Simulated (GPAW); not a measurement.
# Screening of a field by Bi2Te3 quintuple layer monolayer, part 3 of 3

Aim: the dipole that a field along the normal induces in Bi2Te3 quintuple layer monolayer.

GPAW 26.7.0; GPAW, PAW setups; layer in a repeated cell with vacuum, relaxation of atoms and in-plane cell (the session's first sound run).

So far. Step 4 (Field on): The dipole is now -0.186 e Å, against -6.5e-4 in the run without a field. Step 5 (In a field): The dipole is now -0.0929 e Å, against -6.5e-4 in the run without a field.

## Step 8: Field on

File run.py:

```python
import json
import numpy as np
from ase import Atoms
from gpaw import GPAW, PW
from gpaw.external import ConstantElectricField

slab = Atoms(
    ['Te', 'Bi', 'Te', 'Bi', 'Te'],
    positions=[
        [-0.00000, 2.55298, 9.00000],
        [2.21094, 1.27649, 10.71829],
        [0.00000, -0.00000, 12.78066],
        [-0.00000, 2.55298, 14.84303],
        [2.21094, 1.27649, 16.56132]],
    cell=[[4.42188, -0.0, 0.0], [-2.21094, 3.82946, 0.0], [0.0, 0.0, 25.5613]],
    pbc=[True, True, False])

slab.calc = GPAW(mode=PW(400), xc='PBE', kpts={'size': (9, 9, 1), 'gamma': True},
                 occupations={'name': 'fermi-dirac', 'width': 0.05}, nbands='160%',
                 convergence={'density': 1e-05}, maxiter=200,
                 poissonsolver={'dipolelayer': 'xy'},
                 external=ConstantElectricField(0.1, [0, 0, 1]),
                 symmetry={'tolerance': 1e-3}, txt='slab.txt')
result = {}
energy = slab.get_potential_energy()
fermi = slab.calc.get_fermi_level()
v = slab.calc.get_electrostatic_potential().mean((0, 1)) - fermi
n = slab.calc.get_pseudo_density().mean((0, 1))
L = slab.cell[2, 2]
z = np.arange(len(v)) * L / len(v)
low, high = slab.positions[:, 2].min(), slab.positions[:, 2].max()
below, above = np.interp([low - 6.8, high + 6.8], z, v)
slopes = [np.interp(x, z, np.gradient(v, z)) for x in (low - 6.8, high + 6.8)]
eps = np.array([[slab.calc.get_eigenvalues(k, s) for k in range(len(slab.calc.get_ibz_k_points()))]
                for s in range(slab.calc.get_number_of_spins())]) - fermi
top, bottom = eps[eps < 0].max(), eps[eps > 0].min()
dipole = slab.get_dipole_moment()[2]
print(f'energy {energy:.4f} eV, Fermi level {fermi:.4f} eV, dipole {dipole:.5f} e A')
print(f'potential 6.8 A off the faces, from the Fermi level: lower {below:.4f} eV, upper {above:.4f} eV')
print(f'slope of the potential there: lower {slopes[0]:.5f}, upper {slopes[1]:.5f} eV/A')
print(f'nearest levels on the mesh: {top:.4f} and {bottom:.4f} eV')
print('magnetic moment', round(slab.get_magnetic_moment(), 3))
result.update(energy=energy, fermi=fermi, dipole=dipole, below=below, above=above, slopes=slopes, edges=[top, bottom],
              z=z.tolist(), v=v.tolist(), n=n.tolist(), positions=slab.positions.tolist(),
              forces=slab.get_forces(apply_constraint=False).tolist(), moments=slab.get_magnetic_moments().tolist())
json.dump(result, open('result.json', 'w'))
```

Run with:

```bash
> OMP_NUM_THREADS=1 OPENBLAS_NUM_THREADS=1 python run.py
```

Wall time 4.5 min (1 thread of Arm Neoverse V2, shared host); peak memory 0.52 GiB.

The electrostatic potential energy of an electron (without an applied field's), less the Fermi level, planar mean by z:

```
z (Å)  electrostatic potential energy of an electron (without an applied field's), less the Fermi level, planar mean (eV)
  0.0                                                                                                                4.91
  0.5                                                                                                                5.41
  1.0                                                                                                                5.41
  1.5                                                                                                                5.41
  2.0                                                                                                                5.41
  2.5                                                                                                                5.41
  3.0                                                                                                                5.41
  3.5                                                                                                                5.41
  4.0                                                                                                                5.41
  4.5                                                                                                                5.41
  5.0                                                                                                                5.41
  5.5                                                                                                                5.40
  6.0                                                                                                                5.39
  6.5                                                                                                                5.36
  7.0                                                                                                                5.23
  7.5                                                                                                                4.72
  8.0                                                                                                                2.75
  8.5                                                                                                               -3.72
  9.0                                                                                                               -11.4
  9.5                                                                                                               -5.65
 10.0                                                                                                               -3.77
 10.5                                                                                                               -10.8
 11.0                                                                                                               -9.67
 11.5                                                                                                               -1.78
 12.0                                                                                                               -1.29
 12.5                                                                                                               -8.69
 13.0                                                                                                               -9.79
 13.5                                                                                                               -1.95
 14.0                                                                                                               -1.55
 14.5                                                                                                               -8.92
 15.0                                                                                                               -12.0
 15.5                                                                                                               -4.88
 16.0                                                                                                               -5.49
 16.5                                                                                                               -12.2
 17.0                                                                                                               -5.77
 17.5                                                                                                                1.38
 18.0                                                                                                                3.65
 18.5                                                                                                                4.23
 19.0                                                                                                                4.37
 19.5                                                                                                                4.40
 20.0                                                                                                                4.41
 20.5                                                                                                                4.41
 21.0                                                                                                                4.41
 21.5                                                                                                                4.41
 22.0                                                                                                                4.41
 22.5                                                                                                                4.41
 23.0                                                                                                                4.41
 23.5                                                                                                                4.41
 24.0                                                                                                                4.41
 24.5                                                                                                                4.41
 25.0                                                                                                                4.41
```

The dipole is now 0.0929 e Å, against -6.5e-4 in the run without a field.

## Step 9: Field on

Changes to run.py since step 8:

```diff
@@ -21,3 +21,3 @@
                  poissonsolver={'dipolelayer': 'xy'},
-                 external=ConstantElectricField(0.1, [0, 0, 1]),
+                 external=ConstantElectricField(0.2, [0, 0, 1]),
                  symmetry={'tolerance': 1e-3}, txt='slab.txt')
```

Elapsed: 4.3 min, on 1 thread; peak memory 0.52 GiB.

The dipole is now 0.186 e Å, against -6.5e-4 in the run without a field.

## Step 10: Field on

Changes to run.py since step 9:

```diff
@@ -21,3 +21,3 @@
                  poissonsolver={'dipolelayer': 'xy'},
-                 external=ConstantElectricField(0.2, [0, 0, 1]),
+                 external=ConstantElectricField(0.3, [0, 0, 1]),
                  symmetry={'tolerance': 1e-3}, txt='slab.txt')
```

It took 4 min on 1 thread; peak memory 0.52 GiB.

The electrostatic potential energy of an electron (without an applied field's), less the Fermi level, planar mean oscillates, so the rows of the table below give means over windows of 2.02 Å about each position, cut where the curve ends. Its maxima inside the range that stand out by 2 % of the span (Å: eV): 3.7: 6.41, 9.8: -2.57, 11.8: -0.285, 13.7: -0.851, 15.8: -4.33. Its minima: 9.1: -10.8, 10.8: -12.0, 12.8: -11.7, 14.8: -13.2, 16.5: -13.0.

The electrostatic potential energy of an electron (without an applied field's), less the Fermi level, planar mean by z; means over each step:

```
z (Å)  electrostatic potential energy of an electron (without an applied field's), less the Fermi level, planar mean (eV)
 1.01                                                                                                                6.27
 3.03                                                                                                                6.40
 5.05                                                                                                                6.40
 7.07                                                                                                                5.77
 9.09                                                                                                               -4.87
11.11                                                                                                               -5.73
13.13                                                                                                               -5.51
15.15                                                                                                               -8.04
17.17                                                                                                               -4.43
19.19                                                                                                                3.35
21.21                                                                                                                3.43
23.23                                                                                                                3.43
25.25                                                                                                                3.55
```

The dipole is now 0.279 e Å, against -6.5e-4 in the run without a field.

## Step 11: The series

The members are put on one axis.

This step: induced dipole against applied field (GPAW 26.7.0).

Dipole along the normal against field:

```
field (V/Å)  dipole along the normal (e·Å)
     -0.200                         -0.186
     -0.100                        -0.0929
     -0.050                        -0.0464
      0.000                        -6.5e-4
      0.050                         0.0464
      0.100                         0.0929
      0.200                          0.186
      0.300                          0.279
```

## Step 12: A changed run

One more run, with changed settings.

This step: GPAW, PAW setups; slab in vacuum (GPAW 26.7.0).

Changes to run.py since step 10:

```diff
@@ -4,3 +4,2 @@
 from gpaw import GPAW, PW
-from gpaw.external import ConstantElectricField
 
@@ -18,6 +17,5 @@
 slab.calc = GPAW(mode=PW(400), xc='PBE', kpts={'size': (9, 9, 1), 'gamma': True},
-                 occupations={'name': 'fermi-dirac', 'width': 0.05}, nbands='160%',
-                 convergence={'density': 1e-05}, maxiter=200,
+                 occupations={'name': 'fermi-dirac', 'width': 0.05}, nbands='100%',
+                 convergence={'density': 1e-05}, maxiter=100,
                  poissonsolver={'dipolelayer': 'xy'},
-                 external=ConstantElectricField(0.3, [0, 0, 1]),
                  symmetry={'tolerance': 1e-3}, txt='slab.txt')
```

It took 46 s on 1 thread; peak memory 0.27 GiB.

The run ended with an error.

The program's message: “ValueError: zero-size array to reduction operation minimum which has no identity”

The change that led to it: nbands = "100 % of the filled bands".

## Step 13: Outcome

| Quantity | Value |
| --- | --- |
| work function, both faces (Fermi level placed in the gap by the smearing) | 4.91 eV |
| ionisation energy from the upper face (highest filled level on the mesh) | 5.44 eV |
| electron affinity from the upper face (lowest empty Kohn-Sham level on the mesh) | 4.51 eV |
| dipole along the normal | -6.5e-4 e Å, near the numerical noise |
| induced dipole per field | 0.929 e Å per V/Å |
| out-of-plane polarisability per area, α/(ε0 A) | 9.92 Å |

The field induces 0.929 e Å per V/Å, a polarisable thickness α/(ε0 A) of 9.92 Å beside 7.56 Å between the outermost nuclei. A perfect conductor would give the distance between its two image planes; a dielectric of thickness t gives t(1 - 1/ε). The levels nearest the Fermi level on the mesh lie 0.930 eV apart, so the slab is gapped there: the smearing puts the Fermi level inside the gap, and from either face the ionisation energy is the work function plus 0.53 eV. Both are Kohn-Sham levels on the mesh, and semilocal gaps are too small, so the affinity tends to come out too large and the ionisation energy too small. The induced dipole is linear in the field over this range. With elements this heavy, spin-orbit coupling can move band edges by tenths of an eV. The small printed dipole stands for a step of 7.0 meV from the lower to the upper face, and the probes find -4.4 meV; values this small are near the numerical noise of both. The layer's cell and atoms come from the relaxation; spin-orbit coupling and temperature are left out.

[Logs are printed without paths, hosts, clocks, repeated set-up lines and the standing remarks that a program may print on its own settings, such as how far it seeks lower states.]

[Hosts, paths, dates, database ids (printed as entryN), source tags and the programs' standing remarks are cut or masked in the printed files.]
